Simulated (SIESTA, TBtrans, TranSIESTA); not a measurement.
# Green-function transport: CN in line between two Sb chains (relaxed at zero bias, lead layers held), part 2 of 5

Wanted: T(E) and the current-voltage curve of CN in line between two Sb chains (relaxed at zero bias, lead layers held). The current runs along the third cell vector; the first and last atoms are layers of the leads.

SIESTA 5.4.2, TranSIESTA 5.4.2 and TBtrans 5.4.2; PBE, numerical atomic orbitals (DZP), PseudoDojo norm-conserving files converted to PSML; Green functions with half-infinite leads (the session's first sound run).

So far. Step 2 (Relaxation with the leads held): The path lists 20 of the run's 21 geometries; the energy of the last one is missing from the table. From the first geometry to the last the energy changes by -0.390 eV. Step 3 (One principal layer of the lead): SIESTA lists orbital radii in bohr. The longest on the lead's atoms, 6.82 bohr, is 3.61 Å, so two such orbitals overlap up to 7.21 Å; the nearest atoms of layers two apart are 11.00 Å apart.

**4. The junction at zero bias**

This step: PBE, numerical atomic orbitals (DZP), PseudoDojo norm-conserving files converted to PSML; open system by non-equilibrium Green functions (TranSIESTA 5.4.2).

System of this step: CN in line between two Sb chains as built, then relaxed. The cell holds 12 atoms: 10 Sb, 1 C and 1 N. Cell: a = 9.000 Å, b = 9.000 Å, c = 29.846 Å, α = 90.0°, β = 90.0°, γ = 90.0°. Regions: left electrode layer, 3 atoms (3 Sb); scattering region, 6 atoms (4 Sb, 1 C and 1 N); right electrode layer, 3 atoms (3 Sb). Vacuum lies along a and b. The structure's axis is c.

Now the junction itself. A periodic cycle gives a start, then the density is found from Green functions with open boundaries, summed on a complex contour that starts below the deepest valence shell.

DEV.fdf

```
SystemLabel DEV
NumberOfAtoms 12
NumberOfSpecies 3
%block ChemicalSpeciesLabel
  1 51 Sb
  2 6 C
  3 7 N
%endblock ChemicalSpeciesLabel
LatticeConstant 1.0 Ang
%block LatticeVectors
  9.000000 0.000000 0.000000
  0.000000 9.000000 0.000000
  0.000000 0.000000 29.845900
%endblock LatticeVectors
AtomicCoordinatesFormat Ang
%block AtomicCoordinatesAndAtomicSpecies
  4.500000 4.500000 1.375000 1
  4.500000 4.500000 4.125000 1
  4.500000 4.500000 6.875000 1
  4.500000 4.500000 9.496675 1
  4.500000 4.500000 12.264253 1
  4.500000 4.500000 14.324701 2
  4.500000 4.500000 15.529050 3
  4.500000 4.500000 17.646170 1
  4.500000 4.500000 20.341484 1
  4.500000 4.500000 22.970900 1
  4.500000 4.500000 25.720900 1
  4.500000 4.500000 28.470900 1
%endblock AtomicCoordinatesAndAtomicSpecies
XC.Functional GGA
XC.Authors PBE
PAO.BasisSize DZP
PAO.EnergyShift 0.01 Ry
PAO.SplitNorm 0.15
Mesh.Cutoff 300 Ry
ElectronicTemperature 300 K
Spin non-polarized
MaxSCFIterations 200
SCF.MustConverge true
SCF.DM.Tolerance 0.002
SCF.H.Tolerance 0.03 eV
TS.SCF.DM.Tolerance 0.0001
TS.SCF.H.Tolerance 2.205e-04 Ry
SCF.Mixer.Method Pulay
SCF.Mixer.Weight 0.1
SCF.Mixer.History 10
WriteMullikenPop 1
%block kgrid.MonkhorstPack
  1 0 0 0.0
  0 1 0 0.0
  0 0 6 0.0
%endblock kgrid.MonkhorstPack
%block TS.Elecs
  Left
  Right
%endblock TS.Elecs
%block TS.Elec.Left
  HS ELEC.TSHS
  DM-init bulk
  chemical-potential Left
  semi-inf-direction -A3
  electrode-position 1
  bulk true
  Eta 0.0001 eV
  Out-of-core true
  tbt.Out-of-core false
%endblock TS.Elec.Left
%block TS.Elec.Right
  HS ELEC.TSHS
  DM-init bulk
  chemical-potential Right
  semi-inf-direction +A3
  electrode-position end -1
  bulk true
  Eta 0.0001 eV
  Out-of-core true
  tbt.Out-of-core false
%endblock TS.Elec.Right
%block TS.ChemPots
  Left
  Right
%endblock TS.ChemPots
%block TS.ChemPot.Left
  mu V/2
  contour.eq
    begin
      C-Left
      T-Left
    end
%endblock TS.ChemPot.Left
%block TS.Contour.C-Left
  part circle
  from -50.0 eV + V/2 to -10 kT + V/2
  points 25
  method g-legendre
%endblock TS.Contour.C-Left
%block TS.Contour.T-Left
  part tail
  from prev to inf
  points 10
  method g-fermi
%endblock TS.Contour.T-Left
%block TS.ChemPot.Right
  mu -V/2
  contour.eq
    begin
      C-Right
      T-Right
    end
%endblock TS.ChemPot.Right
%block TS.Contour.C-Right
  part circle
  from -50.0 eV - V/2 to -10 kT - V/2
  points 25
  method g-legendre
%endblock TS.Contour.C-Right
%block TS.Contour.T-Right
  part tail
  from prev to inf
  points 10
  method g-fermi
%endblock TS.Contour.T-Right
TS.Elecs.Neglect.Principal true
TS.Contours.Eq.Pole 2.5 eV
%block TS.Contours.nEq
  neq
%endblock TS.Contours.nEq
%block TS.Contour.nEq.neq
  part line
  from -|V|/2 - 5 kT to |V|/2 + 5 kT
  delta 0.02 eV
  method mid-rule
%endblock TS.Contour.nEq.neq
SaveElectrostaticPotential true
DM.UseSaveDM true
SolutionMethod transiesta
TS.Voltage 0 eV
TS.SCF.dQ.Converge false
TS.Contours.nEq.Eta 0.005 eV
```

Started as:

```
$ OMP_NUM_THREADS=1 mpirun -n 4 siesta DEV.fdf > main.scf0.out
```

Log:

```text
[set-up: chosen lines alone; mixer, timer, moment and ruler lines and repeats of a warning are left out throughout]
                           *  WELCOME TO SIESTA  *
reinit: Reading from file DEV.fdf
reinit: System Label: DEV
Semicore shell(s) with 10 electrons included in the valence for Sb
# WARNING: This information might be incomplete!
siesta: System type = chain
initatomlists: Number of atoms, orbitals, and projectors:     12   206   196
redata: Spin configuration                          = none
redata: Mesh Cutoff                                 =   300.0000 Ry
redata: Max. number of SCF Iter                     =      200
Total number of electrons:   159.000000
siesta: k-grid: Number of k-points = 4
ts: Voltage                                         =    0.0000 Volts
ts: Electronic temperature                          =  300.000000 K
ts: Solution method                                 =    BTD
ts:           >> Electrodes <<
ts: >> Left
ts:   Semi-infinite direction for electrode         = negative wrt. E3
ts:   Chemical shift                                =    0.000000 eV
ts:   Electronic temperature                        =  300.000000 K
ts:   Bulk H, S in electrode region                 =    T
ts: >> Right
ts:   Semi-infinite direction for electrode         = positive wrt. E3
ts:   Chemical shift                                =    0.000000 eV
ts:   Electronic temperature                        =  300.000000 K
ts:   Bulk H, S in electrode region                 =    T
ts:            >> Residual contour <<
ts:    Number of poles                              =   16
ts:          >> Equilibrium contour <<
 Left principal cell is perfect!
 Right principal cell is perfect!
Attempting to read DM, EDM from TSDE file... Failed...
Attempting to read DM from file... Failed...
transiesta: Initialization run using siesta
InitMesh: MESH = 96 x 96 x 320 = 2949120
InitMesh: Mesh cutoff (required, used) =   300.000   314.456 Ry
[...]
iscf     Eharris(eV)        E_KS(eV)     FreeEng(eV)     dDmax    Ef(eV) dHmax(eV)
   scf:    1   -25162.445672   -25161.387967   -25161.413390  0.983207 -3.827609 15.040117
   scf:    2   -25155.826929   -25163.244108   -25163.268539  0.207755 -3.658233 12.420256
   scf:    3   -25165.985784   -25166.127181   -25166.152438  0.126021 -3.891918  3.565722
   scf:    4   -25166.961772   -25166.689383   -25166.714707  0.040898 -4.001903  3.001805
   scf:    5   -25166.913519   -25166.832112   -25166.857388  0.037241 -4.143359  2.040192
   scf:    6   -25167.007696   -25166.934819   -25166.959851  0.030759 -4.277567  1.247325
   scf:    7   -25166.965708   -25166.960572   -25166.985519  0.018432 -4.341907  0.603799
   scf:    8   -25166.975482   -25166.970972   -25166.995811  0.011361 -4.376017  0.216570
   scf:    9   -25166.974598   -25166.973259   -25166.998010  0.006340 -4.383462  0.048532
   scf:   10   -25166.974587   -25166.974045   -25166.998818  0.001733 -4.379738  0.025889
SCF Convergence by DM+H criterion
max |DM_out - DM_in|         :     0.0017333104
max |H_out - H_in|      (eV) :     0.0258890087
SCF cycle converged after 10 iterations
[...]
*  WELCOME TO TRANSIESTA  *
[...]
transiesta: Initializing bulk DM in electrodes.
[...]
transiesta: Charge distribution, target =    159.00000
Total charge                  [Q]  :    159.12548
Device                        [D]  :     67.79920
Left                          [E1] :    43.99616
Left                 / device [C1] :     1.18466
Right                         [E2] :    43.99616
Right                / device [C2] :     1.14546
Other                         [O]  :      1.00384
Excess charge                [dQ]  :  1.25478E-01
ts-q:         D        E1        C1        E2        C2         dQ
ts-q:    68.155    43.996     1.212    43.996     1.169  0.532E+00
[...]
iscf     Eharris(eV)        E_KS(eV)     FreeEng(eV)     dDmax    Ef(eV) dHmax(eV)
ts-scf:    1   -30698.143642   -30693.398333   -30693.398333  0.320045 -4.379738  3.086201
ts-q:    67.857    43.996     1.125    43.996     1.096  0.739E-01
ts-scf:    2   -30684.702225   -30689.339932   -30689.339932  0.171975 -4.379738  0.953174
ts-q:    67.926    43.996     1.119    43.996     1.075  0.117E+00
ts-scf:    3   -30688.949862   -30689.161018   -30689.161018  0.026611 -4.379738  0.694557
ts-q:    67.886    43.996     1.101    43.996     1.071  0.547E-01
ts-scf:    4   -30688.061592   -30688.619754   -30688.619754  0.020032 -4.379738  0.389648
ts-q:    67.933    43.996     1.087    43.996     1.062  0.774E-01
ts-scf:    5   -30688.131632   -30688.378433   -30688.378433  0.019826 -4.379738  0.154590
ts-q:    67.921    43.996     1.081    43.996     1.054  0.519E-01
ts-scf:    6   -30687.794110   -30688.087533   -30688.087533  0.008566 -4.379738  0.083674
ts-q:    67.930    43.996     1.082    43.996     1.055  0.631E-01
ts-scf:    7   -30688.130690   -30688.109141   -30688.109141  0.006482 -4.379738  0.046050
ts-q:    67.918    43.996     1.075    43.996     1.051  0.396E-01
ts-scf:    8   -30687.460480   -30687.785946   -30687.785946  0.010801 -4.379738  0.124832
ts-q:    67.927    43.996     1.080    43.996     1.056  0.581E-01
ts-scf:    9   -30688.199476   -30687.992822   -30687.992822  0.005737 -4.379738  0.020863
ts-q:    67.926    43.996     1.081    43.996     1.058  0.614E-01
ts-scf:   10   -30688.130751   -30688.061803   -30688.061803  0.002555 -4.379738  0.029969
ts-q:    67.929    43.996     1.081    43.996     1.056  0.618E-01
ts-scf:   11   -30688.005375   -30688.033631   -30688.033631  0.001929 -4.379738  0.017476
ts-q:    67.926    43.996     1.080    43.996     1.056  0.578E-01
ts-scf:   12   -30687.969465   -30688.001605   -30688.001605  0.000845 -4.379738  0.012112
ts-q:    67.927    43.996     1.080    43.996     1.056  0.597E-01
ts-scf:   13   -30688.049658   -30688.025615   -30688.025615  0.000660 -4.379738  0.001230
ts-q:    67.927    43.996     1.080    43.996     1.056  0.596E-01
ts-scf:   14   -30688.024704   -30688.025160   -30688.025160  0.000093 -4.379738  0.000504
SCF Convergence by DM+H criterion
max |DM_out - DM_in|         :     0.0000928801
max |H_out - H_in|      (eV) :     0.0005041418
     Q(TS) - Q(dev)          :     0.0595686095
SCF cycle converged after 14 iterations
[...]
siesta: E_KS(eV) =           -25168.6297
[...]
Max    0.707214    constrained
[...]
Max    0.707214    constrained
[...]
transiesta: Charge distribution, target =    159.00000
Total charge                  [Q]  :    159.05957
Device                        [D]  :     67.92677
Left                          [E1] :    43.99616
Left                 / device [C1] :     1.08031
Right                         [E2] :    43.99616
Right                / device [C2] :     1.05633
Other                         [O]  :      1.00384
Excess charge                [dQ]  :  5.95686E-02
[...]
siesta: Final energy (eV):
siesta:  Band Struct. =   -3832.510159
siesta:       Kinetic =   14785.285739
siesta:       Hartree =   16751.545384
siesta:         Edftu =       0.000000
siesta:       Eso     =       0.000000
siesta:    Ext. field =       0.000000
siesta:         Exch. =   -5958.714974
siesta:         Corr. =    -358.441046
siesta:     Bulk bias =       0.000000
siesta:   Exch.-corr. =   -6317.156020
siesta:  Ion-electron =  -48206.180127
siesta:       Ion-ion =   -2182.124628
siesta:       Ekinion =       0.000000
siesta: D3 dispersion =       0.000000
siesta:         Total =  -25168.629652
ts:         E-dN  =       0.000000
ts:     Band Stru =   -1622.659412
ts:       Kinetic =    6098.804402
ts:      Ion-elec =  -45039.094298
ts:         Total =  -30688.025160
siesta:         Fermi =      -4.379738
siesta: Atomic forces (eV/Ang):
siesta:      1    0.000000   -0.000000   -0.036089
siesta:      2    0.000000    0.000000   -0.292390
siesta:      3   -0.000000    0.000000    0.313570
siesta:      4    0.000000   -0.000000   -0.642529
siesta:      5   -0.000000   -0.000000   -0.162511
siesta:      6   -0.000000   -0.000000    0.011001
siesta:      7    0.000000    0.000000   -0.030485
siesta:      8    0.000000   -0.000000    0.175793
siesta:      9    0.000000    0.000000    0.707214
siesta:     10    0.000000   -0.000000   -0.270111
siesta:     11    0.000000   -0.000000    0.219080
siesta:     12   -0.000000    0.000000    0.011733
siesta: ----------------------------------------
siesta:    Tot    0.000000   -0.000000    0.004275
[...]
WARNING: BASIS_ENTHALPY and BASIS_HARRIS_ENTHALPY files are deprecated. They will be removed in future releases.
[...]
Mulliken Atomic Populations:
Atom #   charge [q] valence [e]  Species
     1     0.000000   15.000000  Sb
     2     0.001962   14.998038  Sb
     3    -0.040195   15.040195  Sb
     4    -0.014217   15.014217  Sb
     5     0.049827   14.950173  Sb
     6    -0.385145    4.385145  C
     7     0.219448    4.780552  N
     8     0.180612   14.819388  Sb
     9    -0.045615   15.045615  Sb
    10    -0.027450   15.027450  Sb
    11     0.001204   14.998796  Sb
    12    -0.000000   15.000000  Sb
--------------------
 Total    -0.059569
[...]
dhscf: Vacuum level (max, mean) =    0.121270    0.030112 eV
[...]
Job completed
Job completed
```

Wall time 21 s (4 MPI ranks of Arm Neoverse V1, shared host); peak memory 1.1 GiB.

Numbers from this step:

- orbitals: 206
- excess charge of the open region: 0.0596 e

The open region is not held to a fixed charge; it ends 0.060 electron over neutrality, which can shift levels.

**5. Transmission at zero bias**

This step: PBE, numerical atomic orbitals (DZP), PseudoDojo norm-conserving files converted to PSML; open system by non-equilibrium Green functions (TBtrans 5.4.2).

T(E) comes from the Green function of the saved Hamiltonian with both leads attached, energy by energy.

TBT.fdf

```
TS.Voltage 0 eV
%block TBT.k
  1 0 0 0.0
  0 1 0 0.0
  0 0 1 0.0
%endblock TBT.k
%block TBT.Contour.line
  from -2.0125 eV to 2.0125 eV
  delta 0.025 eV
  method mid-rule
%endblock TBT.Contour.line
TBT.T.Bulk true
TBT.DOS.Gf true
TBT.T.Eig 3
TBT.Elecs.Eta 0.0001 eV
TBT.DOS.A true
TBT.Current.Orb true
%include DEV.fdf
```

Started as:

```
$ OMP_NUM_THREADS=1 mpirun -n 4 tbtrans TBT.fdf > main.tbt0.out
```

Log:

```text
[set-up: chosen lines alone; mixer, timer, moment and ruler lines and repeats of a warning are left out throughout]
                           *  WELCOME TO TBtrans  *
reinit: Reading from file TBT.fdf
reinit: System Label: DEV
tbt: Number of transport k-points = 1
tbt: Electronic temperature (reference)             =  300.0000 K
tbt: No applied bias
tbt:           >> Electrodes <<
tbt: >> Left
tbt:   Chemical shift                               =    0.000000 eV
tbt:   Electronic temperature                       =  300.000000 K
tbt:   Electrode self-energy imaginary Eta          =  0.1000E-03 eV
tbt: >> Right
tbt:   Chemical shift                               =    0.000000 eV
tbt:   Electronic temperature                       =  300.000000 K
tbt:   Electrode self-energy imaginary Eta          =  0.1000E-03 eV
ts:              >> TBtrans contour <<
 Left principal cell is perfect!
 Right principal cell is perfect!
Region (6): [A]-device
  [ 4 -- 9 ]
  [ 1 -- 3 ]
  [ 4 -- 5 ]
  [ 10 -- 12 ]
  [ 8 -- 9 ]
Region (3): [TRI] device region
tbt: [memory] sum of electrode and sparse: 877.656 kB
tbt: Estimated file size of DEV.TBT.nc: 4.684 MB
[...]
Currents (ensure entire Fermi function window):
Left -> Right, V [V] / I [A]:  0.00000     V /  0.00000     A
Left -> Right, V [V] / P [W]:  0.00000     V /  0.00000     W
```

It took 1.7 s on 4 MPI ranks; peak memory 0.18 GiB.

Numbers from this step:

```yaml
transmission_at_the_fermi_level: 1.601
open_channels_of_the_lead: 2.999
conductance: 1.599 G₀
thermopower: 2.801 μV/K
```

One spin. Table of transmission by energy, zero at the Fermi level:

energy (eV), transmission and a bar:
```
   -2.000       0.11 #
   -1.900       0.11 #
   -1.800       0.11 #
   -1.700       0.11 #
   -1.600       0.65 ###########
   -1.500       0.49 ########
   -1.400       0.46 #######
   -1.300       0.47 ########
   -1.200       0.52 #########
   -1.100       0.60 ##########
   -1.000       0.71 ############
   -0.900       0.85 ###############
   -0.800       1.01 ##################
   -0.700       1.19 #####################
   -0.600       1.36 ########################
   -0.500       1.50 ###########################
   -0.400       1.60 #############################
   -0.300       1.66 ##############################
   -0.225       1.67 ##############################
   -0.200       1.67 ##############################
   -0.100       1.65 ##############################
    0.000       1.60 #############################
    0.100       1.53 ###########################
    0.200       1.44 ##########################
    0.300       1.35 ########################
    0.400       1.25 ######################
    0.500       1.16 #####################
    0.600       1.08 ###################
    0.700       1.01 ##################
    0.800       0.95 #################
    0.900       0.90 ################
    1.000       0.87 ###############
    1.100       0.85 ###############
    1.200       0.84 ##############
    1.300       0.84 ###############
    1.400       0.85 ###############
    1.500       0.88 ###############
    1.600       0.92 ################
    1.700       0.97 #################
    1.800       1.03 ##################
    1.875       1.05 ##################
    1.900       1.04 ##################
    2.000       0.06
```

Mulliken DOS an atom, one spin over height of the atomic layer and energy from the Fermi level.

Ten even steps from '_' (0.03 states/eV) to '@' (2.11 states/eV), each cell a mean:
```
::______..==
--______..--
::______..--
::..____..::
::..____..::
::..____..::
::..____::..
::..____::..
..::____::..
..::____::..
..::____::..
..--____::..
..--____::..
..==____--..
..==____--..
::--____--..
----____--::
==::____----
++::____--++
**::____==@@
____________
____________
```
Columns: height of the atomic layer (Å) from 9.50 to 20.3 (not evenly spaced); rows upwards: energy from the Fermi level (eV) from -2 to 2.

One spin. Open channels of the lead against energy, zero at the Fermi level:

energy (eV), open channels of the lead and a bar from the least value:
```
   -2.000       1.00 
   -1.800       1.00 
   -1.600       2.99 ##############################
   -1.400       3.00 ##############################
   -1.200       3.00 ##############################
   -1.000       3.00 ##############################
   -0.800       3.00 ##############################
   -0.600       3.00 ##############################
   -0.400       3.00 ##############################
   -0.200       3.00 ##############################
    0.000       3.00 ##############################
    0.200       3.00 ##############################
    0.400       3.00 ##############################
    0.600       3.00 ##############################
    0.800       3.00 ##############################
    1.000       3.00 ##############################
    1.200       3.00 ##############################
    1.400       3.00 ##############################
    1.600       3.00 ##############################
    1.800       3.00 ##############################
    2.000       1.00
```

The density of states, device has structure finer than the step of the table below, so its rows give means over 0.1 eV, whole bins alone (the curve runs from -2 to 2 eV). Peaks (eV: height): -1.60: 9.20, 1.98: 3.23.

One spin; device region. Table of density of states, device by energy, zero at the Fermi level; means over each step:

```tsv
energy (eV)	density of states, device (states/eV)
-1.9	0.311
-1.8	0.315
-1.7	0.319
-1.6	4.93
-1.5	5.09
-1.4	4.05
-1.3	3.53
-1.2	3.21
-1.1	2.99
-1.0	2.84
-0.9	2.73
-0.8	2.64
-0.7	2.56
-0.6	2.48
-0.5	2.41
-0.4	2.33
-0.3	2.26
-0.2	2.20
-0.1	2.14
0.0	2.08
0.1	2.04
0.2	2.00
0.3	1.96
0.4	1.93
0.5	1.91
0.6	1.90
0.7	1.89
0.8	1.89
0.9	1.89
1.0	1.90
1.1	1.92
1.2	1.95
1.3	1.98
1.4	2.02
1.5	2.07
1.6	2.14
1.7	2.24
1.8	2.40
1.9	2.75
```

Table of eigenchannel transmission by energy, zero at the Fermi level:

```tsv
energy (eV)	channel 1	channel 2	channel 3
-2.000	0.113	4.0e-12	4.0e-12
-1.800	0.114	1.1e-10	1.1e-10
-1.600	0.271	0.271	0.113
-1.400	0.173	0.173	0.111
-1.200	0.208	0.208	0.107
-1.000	0.304	0.304	0.103
-0.800	0.458	0.458	0.0974
-0.600	0.635	0.635	0.0918
-0.400	0.759	0.759	0.0862
-0.200	0.796	0.796	0.0809
0.000	0.763	0.763	0.0760
0.200	0.686	0.686	0.0716
0.400	0.593	0.593	0.0677
0.600	0.508	0.508	0.0645
0.800	0.444	0.444	0.0619
1.000	0.405	0.405	0.0600
1.200	0.390	0.390	0.0586
1.400	0.399	0.399	0.0578
1.600	0.432	0.432	0.0576
1.800	0.485	0.485	0.0580
2.000	0.0590	2.5e-6	2.5e-6
```

The conductance is 1.60 G0. The largest eigenchannels at the Fermi level pass 0.76, 0.76 and 0.076. By hand: With G0 = 2e²/h = 77.48 µS, G = 1.60 × 77.48 µS = 124 µS, a resistance of 8.07 kΩ. Mott's formula S = −(π²k²T/3e) d ln T/dE has the factor 7.33 µV/K × eV at 300 K; T(−0.05 eV) = 1.629 and T(+0.05 eV) = 1.567 give a slope of -0.387 per eV and S ≈ 2.84 µV/K, against 2.80 from the full integral. The shot noise follows from the channels: F = ΣT(1 − T)/ΣT = 0.432 / 1.60 = 0.27.

(Part 2 of 5 ends here.)

[Logs are printed without paths, hosts, clocks, repeated set-up lines and the standing remarks that a program may print on its own settings, such as how far it seeks lower states.]

[Hosts, paths, dates, database ids (printed as entryN), source tags and the programs' standing remarks are cut or masked in the printed files.]

[The hand estimate by Mott's formula is printed only where it lies within 25 % of the full integral.]
